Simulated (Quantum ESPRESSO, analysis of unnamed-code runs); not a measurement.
**Vibrations at H_C in SiC (F-43m) from displaced atoms (Quantum ESPRESSO)**

Aim: the highest vibrational modes at H_C in SiC (F-43m), charge 0, from forces under small displacements. Model: a cell of 54 host atoms with 1 C taken out and 1 H put in.

Calculated with Quantum ESPRESSO 7.5; Quantum ESPRESSO plane-wave DFT, PBE, GBRV 1.5 PBE potentials; relaxation and finite-displacement force constants of a defect supercell.

## (1) The starting structure

The cell holds 54 atoms: 27 Si, 26 C and 1 H. Its edges and angles: a = 9.288 Å, b = 9.288 Å, c = 9.288 Å, α = 60.0°, β = 60.0°, γ = 60.0°. It derives from SiC. Nearest the centre at fractional (0.417, 0.417, 0.417): H28 at 0.01 Å, Si33 at 1.87 Å, Si29 at 1.88 Å, Si27 at 1.89 Å, Si45 at 1.89 Å, C34 at 3.06 Å, C16 at 3.07 Å, C26 at 3.09 Å.

The host's cell was relaxed beforehand at this level; the supercell's shortest repeat is 9.3 Å, and it is sampled at the zone centre.

## (2) Relaxation

Harmonic modes want a structure without forces; the start is slightly displaced and has no symmetry.

File pw.in:

```
&CONTROL
  calculation = 'relax'
  prefix = 'pwscf'
  outdir = './tmp'
  pseudo_dir = './pseudo'
  tprnfor = .true.
  disk_io = 'low'
  nstep = 90
  forc_conv_thr = 0.00047
  etot_conv_thr = 0.0001
/
&SYSTEM
  ibrav = 0
  nat = 54
  ntyp = 3
  ecutwfc = 45
  ecutrho = 360
  nbnd = 115
  occupations = 'smearing'
  smearing = 'fd'
  degauss = 0.00073499
  nspin = 2
  starting_magnetization(1) = 0.125
  starting_magnetization(2) = 0.125
  starting_magnetization(3) = 0.5
  tot_magnetization = 1
  nosym = .true.
/
&ELECTRONS
  conv_thr = 5d-08
  electron_maxstep = 100
  mixing_beta = 0.3
/
&IONS
  ion_dynamics = 'bfgs'
/
ATOMIC_SPECIES
Si    28.0850 si_pbe_v1.uspp.F.UPF
C     12.0110 c_pbe_v1.2.uspp.F.UPF
H      1.0080 h_pbe_v1.4.uspp.F.UPF
CELL_PARAMETERS angstrom
   0.0000000000    6.5673021532    6.5673021532
   6.5673021532    0.0000000000    6.5673021532
   6.5673021532    6.5673021532    0.0000000000
ATOMIC_POSITIONS crystal
Si     0.0000266976   -0.0006528403    0.0006556500
C      0.0826986829    0.0817030205    0.0829294962
Si     0.0008997589   -0.0020239797    0.3354946836
C      0.0850089117    0.0824729002    0.4161099085
Si    -0.0012164060    0.0011495936    0.6657578437
C      0.0804815533    0.0851398993    0.7497815363
Si    -0.0014047435    0.3305314750   -0.0015406160
C      0.0824641511    0.4181554284    0.0813076134
Si    -0.0032666859    0.3308516320    0.3361730609
C      0.0840225444    0.4162362582    0.4158666774
Si     0.0000843536    0.3310140002    0.6654911041
C      0.0845463899    0.4136091663    0.7512100814
Si     0.0003806485    0.6649530498    0.0016393359
C      0.0836598919    0.7498191217    0.0832590796
Si     0.0030377993    0.6667324784    0.3304694416
C      0.0862179441    0.7473879990    0.4157449229
Si     0.0038876085    0.6645200920    0.6673480954
C      0.0854466380    0.7492038791    0.7480568936
Si     0.3342528605   -0.0010714556    0.0006402691
C      0.4167758585    0.0816808999    0.0865097888
Si     0.3327175807    0.0009064391    0.3328908715
C      0.4171368334    0.0824150465    0.4148733502
Si     0.3321032967   -0.0017929576    0.6705124396
C      0.4160375567    0.0794116710    0.7521066651
Si     0.3351867176    0.3343510252   -0.0020755918
C      0.4150847463    0.4174067439    0.0841678842
Si     0.3348701515    0.3308188879    0.3352763218
H      0.4172782180    0.4157792704    0.4168604439
Si     0.3322731898    0.3343671613    0.6651822330
C      0.4192508300    0.4155741855    0.7500793226
Si     0.3337360730    0.6654876503    0.0011238713
C      0.4161251845    0.7518739525    0.0838624826
Si     0.3332755118    0.6628685575    0.3341829869
C      0.4176156002    0.7469955932    0.4150222948
Si     0.3347596960    0.6633406125    0.6703674244
C      0.4181768311    0.7496158991    0.7489589870
Si     0.6674351771    0.0008359451   -0.0012388641
C      0.7481353476    0.0850171322    0.0828370258
Si     0.6657188661    0.0015412842    0.3318726458
C      0.7523100457    0.0814635276    0.4165768630
Si     0.6657542547    0.0006415020    0.6662291445
C      0.7514037484    0.0827583266    0.7460120684
Si     0.6680703014    0.3279415393    0.0005300555
C      0.7490598372    0.4193860786    0.0823423447
Si     0.6661885738    0.3366645356    0.3303012293
C      0.7479655706    0.4180754595    0.4185507948
Si     0.6669902029    0.3355190164    0.6641158406
C      0.7496555722    0.4151991715    0.7502275067
Si     0.6673580662    0.6688464674   -0.0036097786
C      0.7512942915    0.7487361424    0.0842452483
Si     0.6664468129    0.6656069286    0.3328070239
C      0.7492198307    0.7500951352    0.4165897104
Si     0.6692085624    0.6679027094    0.6622819002
C      0.7499479989    0.7508224689    0.7476444056
K_POINTS gamma
```

The run is started by

```
$ OMP_NUM_THREADS=1 mpirun -n 4 pw.x -in pw.in > pw.out
```

Output:

```text
[shortened: banners, details of potentials and solvers, and blank lines are left out]
     gamma-point specific algorithms are used
     bravais-lattice index     =            0
     lattice parameter (alat)  =      17.5510  a.u.
     unit-cell volume          =    3822.8529 (a.u.)^3
     number of atoms/cell      =           54
     number of atomic types    =            3
     number of electrons       =       213.00 (up: 107.00, down: 106.00)
     number of Kohn-Sham states=          115
     kinetic-energy cutoff     =      45.0000  Ry
     charge density cutoff     =     360.0000  Ry
     scf convergence threshold =      5.0E-08
     mixing beta               =       0.3000
     number of iterations used =            8  plain     mixing
     energy convergence thresh.=      1.0E-04
     force convergence thresh. =      4.7E-04
     Exchange-correlation=  SLA  PW   PBX  PBC
                           (   1   4   3   4   0   0   0)
     nstep                     =           90
     crystal axes: (cart. coord. in units of alat)
               a(1) = (   0.000000   0.707107   0.707107 )
               a(2) = (   0.707107   0.000000   0.707107 )
               a(3) = (   0.707107   0.707107   0.000000 )
     PseudoPot. # 1 for Si read from file:
     si_pbe_v1.uspp.F.UPF
     Pseudo is Ultrasoft + core correction, Zval =  4.0
[...]
PseudoPot. # 2 for C  read from file:
     c_pbe_v1.2.uspp.F.UPF
     Pseudo is Ultrasoft + core correction, Zval =  4.0
     PseudoPot. # 3 for H  read from file:
     h_pbe_v1.4.uspp.F.UPF
     Pseudo is Ultrasoft, Zval =  1.0
     atomic species   valence    mass     pseudopotential
     Si                4.00    28.08500     Si( 1.00)
     C                 4.00    12.01100     C ( 1.00)
     H                 1.00     1.00800     H ( 1.00)
     Starting magnetic structure
     atomic species   magnetization
     Si              0.125
     C               0.125
     H               0.500
     No symmetry found
     site n.     atom                  positions (alat units)
         1        Si     tau(   1) = (   0.0000020   0.0004825  -0.0004427  )
         2        C      tau(   2) = (   0.1164128   0.1171168   0.1162496  )
         3        Si     tau(   3) = (   0.2357994   0.2378668  -0.0007949  )
         4        C      tau(   4) = (   0.3525513   0.3543445   0.1184275  )
[...]
number of k points=     1  Fermi-Dirac smearing, width (Ry)=  0.0007
                       cart. coord. in units 2pi/alat
        k(    1) = (   0.0000000   0.0000000   0.0000000), wk =   1.0000000
     Dense  grid:   220112 G-vectors     FFT dimensions: ( 108, 108, 108)
     Smooth grid:    77959 G-vectors     FFT dimensions: (  75,  75,  75)
     Generating pointlists ...
     new r_m :   0.0818 (alat units)  1.4360 (a.u.) for type    1
     new r_m :   0.0818 (alat units)  1.4360 (a.u.) for type    2
     new r_m :   0.0832 (alat units)  1.4607 (a.u.) for type    3
     starting charge     212.9808, renormalised to     213.0000
     Self-consistent Calculation
     iteration #  1     ecut=    45.00 Ry     beta= 0.30
     total energy              =    -557.43826120 Ry
     estimated scf accuracy    <      12.39538334 Ry
     total magnetization       =     1.00 Bohr mag/cell
     absolute magnetization    =     1.80 Bohr mag/cell
     iteration #  2     ecut=    45.00 Ry     beta= 0.30
     total energy              =    -557.87631017 Ry
     estimated scf accuracy    <       1.93842419 Ry
     total magnetization       =     1.00 Bohr mag/cell
[...]
c_bands:  1 eigenvalues not converged
[...]
[... 398 further cycles ...]
[...]
iteration #  5     ecut=    45.00 Ry     beta= 0.30
     total energy              =    -558.58260035 Ry
     estimated scf accuracy    <          1.8E-09 Ry
     total magnetization       =     1.00 Bohr mag/cell
     absolute magnetization    =     1.13 Bohr mag/cell
     iteration #  6     ecut=    45.00 Ry     beta= 0.30
     Magnetic moment per site  (integrated on atomic sphere of radius R)
     atom   1 (R=0.074)  charge=  0.5799  magn= -0.0002
     atom   2 (R=0.081)  charge=  2.7813  magn=  0.0007
     atom   3 (R=0.074)  charge=  0.5769  magn=  0.0011
     atom   4 (R=0.081)  charge=  2.7913  magn=  0.0029
[...]
End of self-consistent calculation
 ------ SPIN UP ------------
          k = 0.0000 0.0000 0.0000 (  9790 PWs)   bands (ev):
    -6.1338  -4.3332  -4.2927  -4.1834  -4.1428  -4.0982  -4.0673  -3.9919
    -3.7561  -3.4460  -3.4368  -3.4179  -3.4006  -3.3956  -2.7523  -1.7691
    -1.6877  -1.6586  -1.5880  -1.5850  -1.5602  -1.5120  -1.4907  -1.4622
    -1.4453  -1.4289   1.1953   1.7339   1.8464   2.0291   2.0545   2.0835
[...]
------ SPIN DOWN ----------
          k = 0.0000 0.0000 0.0000 (  9790 PWs)   bands (ev):
    -6.1043  -4.3099  -4.2152  -4.1591  -4.1207  -4.0883  -4.0512  -3.9774
    -3.7426  -3.4230  -3.4124  -3.4026  -3.3827  -3.3802  -2.7358  -1.7473
    -1.6808  -1.6399  -1.5763  -1.5682  -1.5491  -1.5017  -1.4820  -1.4519
    -1.4390  -1.4217   1.2387   1.7741   1.9887   2.0530   2.0692   2.0963
[...]
the spin up/dw Fermi energies are    11.1433   10.8437 ev
!    total energy              =    -558.58260035 Ry
     estimated scf accuracy    <          3.2E-10 Ry
     smearing contrib. (-TS)   =      -0.00000000 Ry
     internal energy E=F+TS    =    -558.58260035 Ry
     The total energy is F=E-TS. E is the sum of the following terms:
     one-electron contribution =     128.51442758 Ry
     hartree contribution      =      71.11248054 Ry
     xc contribution           =    -216.41027633 Ry
     ewald contribution        =    -541.79923213 Ry
     total magnetization       =     1.00 Bohr mag/cell
     absolute magnetization    =     1.13 Bohr mag/cell
     convergence has been achieved in   6 iterations
     Forces acting on atoms (cartesian axes, Ry/au):
     atom    1 type  1   force =    -0.00004641    0.00008888   -0.00003853
     atom    2 type  2   force =     0.00008285    0.00003575   -0.00003911
     atom    3 type  1   force =    -0.00003728    0.00009914   -0.00026600
     atom    4 type  2   force =    -0.00014819    0.00014216   -0.00006947
[...]
Total force =     0.001615     Total SCF correction =     0.000019
     Energy error            =      5.1E-06 Ry
     Gradient error          =      6.1E-04 Ry/Bohr
     number of scf cycles    =  45
     number of bfgs steps    =  43
     energy             old  =    -558.5825952650 Ry
     energy             new  =    -558.5826003459 Ry
     CASE: energy            _new < energy            _old
     new trust radius        =       0.0057850356 bohr
     new conv_thr            =       0.0000000005 Ry
ATOMIC_POSITIONS (crystal)
Si               0.0016465709       -0.0011190681       -0.0014605778
C                0.0874990057        0.0806669964        0.0787063881
Si              -0.0038409256        0.0180978660        0.3257840072
C                0.0858680628        0.0796054049        0.4201236450
[...]
Generating pointlists ...
     Self-consistent Calculation
     iteration #  1     ecut=    45.00 Ry     beta= 0.30
     total energy              =    -558.58260456 Ry
     estimated scf accuracy    <       0.00000220 Ry
     total magnetization       =     1.00 Bohr mag/cell
     absolute magnetization    =     1.13 Bohr mag/cell
     iteration #  2     ecut=    45.00 Ry     beta= 0.30
     total energy              =    -558.58260455 Ry
     estimated scf accuracy    <       0.00000061 Ry
     total magnetization       =     1.00 Bohr mag/cell
[...]
iteration #  5     ecut=    45.00 Ry     beta= 0.30
     total energy              =    -558.58260460 Ry
     estimated scf accuracy    <          2.7E-09 Ry
     total magnetization       =     1.00 Bohr mag/cell
     absolute magnetization    =     1.13 Bohr mag/cell
     iteration #  6     ecut=    45.00 Ry     beta= 0.30
     Magnetic moment per site  (integrated on atomic sphere of radius R)
     atom   1 (R=0.074)  charge=  0.5799  magn= -0.0002
     atom   2 (R=0.081)  charge=  2.7812  magn=  0.0007
     atom   3 (R=0.074)  charge=  0.5768  magn=  0.0011
     atom   4 (R=0.081)  charge=  2.7912  magn=  0.0029
[...]
End of self-consistent calculation
 ------ SPIN UP ------------
          k = 0.0000 0.0000 0.0000 (  9790 PWs)   bands (ev):
    -6.1338  -4.3332  -4.2929  -4.1833  -4.1425  -4.0982  -4.0671  -3.9920
    -3.7562  -3.4460  -3.4369  -3.4180  -3.4006  -3.3955  -2.7522  -1.7693
    -1.6878  -1.6586  -1.5876  -1.5848  -1.5602  -1.5122  -1.4907  -1.4622
    -1.4453  -1.4287   1.1956   1.7340   1.8464   2.0290   2.0545   2.0836
[...]
------ SPIN DOWN ----------
          k = 0.0000 0.0000 0.0000 (  9790 PWs)   bands (ev):
    -6.1043  -4.3098  -4.2155  -4.1591  -4.1204  -4.0884  -4.0511  -3.9774
    -3.7427  -3.4230  -3.4127  -3.4026  -3.3826  -3.3802  -2.7357  -1.7475
    -1.6809  -1.6400  -1.5758  -1.5681  -1.5492  -1.5019  -1.4819  -1.4519
    -1.4390  -1.4216   1.2391   1.7742   1.9888   2.0530   2.0692   2.0964
[...]
the spin up/dw Fermi energies are    11.1432   10.8436 ev
!    total energy              =    -558.58260460 Ry
     estimated scf accuracy    <          4.1E-10 Ry
     smearing contrib. (-TS)   =      -0.00000000 Ry
     internal energy E=F+TS    =    -558.58260460 Ry
     The total energy is F=E-TS. E is the sum of the following terms:
     one-electron contribution =     128.51871737 Ry
     hartree contribution      =      71.11030301 Ry
     xc contribution           =    -216.41006768 Ry
     ewald contribution        =    -541.80155730 Ry
     total magnetization       =     1.00 Bohr mag/cell
     absolute magnetization    =     1.13 Bohr mag/cell
     convergence has been achieved in   6 iterations
     Forces acting on atoms (cartesian axes, Ry/au):
     atom    1 type  1   force =    -0.00002091    0.00002566   -0.00003898
     atom    2 type  2   force =     0.00006817    0.00007607   -0.00005818
     atom    3 type  1   force =    -0.00004747    0.00011188   -0.00013455
     atom    4 type  2   force =    -0.00008823    0.00008752   -0.00007848
[...]
Total force =     0.001157     Total SCF correction =     0.000024
     Energy error            =      4.3E-06 Ry
     Gradient error          =      3.9E-04 Ry/Bohr
     bfgs converged in  46 scf cycles and  44 bfgs steps
     (criteria: energy <  1.0E-04 Ry, force <  4.7E-04 Ry/Bohr)
     End of BFGS Geometry Optimization
     Final energy             =    -558.5826045975 Ry
Begin final coordinates
ATOMIC_POSITIONS (crystal)
Si               0.0016465709       -0.0011190681       -0.0014605778
C                0.0874990057        0.0806669964        0.0787063881
Si              -0.0038409256        0.0180978660        0.3257840072
C                0.0858680628        0.0796054049        0.4201236450
[...]
End final coordinates
   JOB DONE.
```

The job ended after 21 min (4 MPI ranks of Arm Neoverse V2, shared host; peak memory 1.4 GiB; 85 min of CPU time).

(Part 1 of 2 ends here.)

[Logs are printed without paths, hosts, clocks, repeated set-up lines and the standing remarks that a program may print on its own settings, such as how far it seeks lower states.]

[Hosts, paths, dates, database ids (printed as entryN), source tags and the programs' standing remarks are cut or masked in the printed files.]
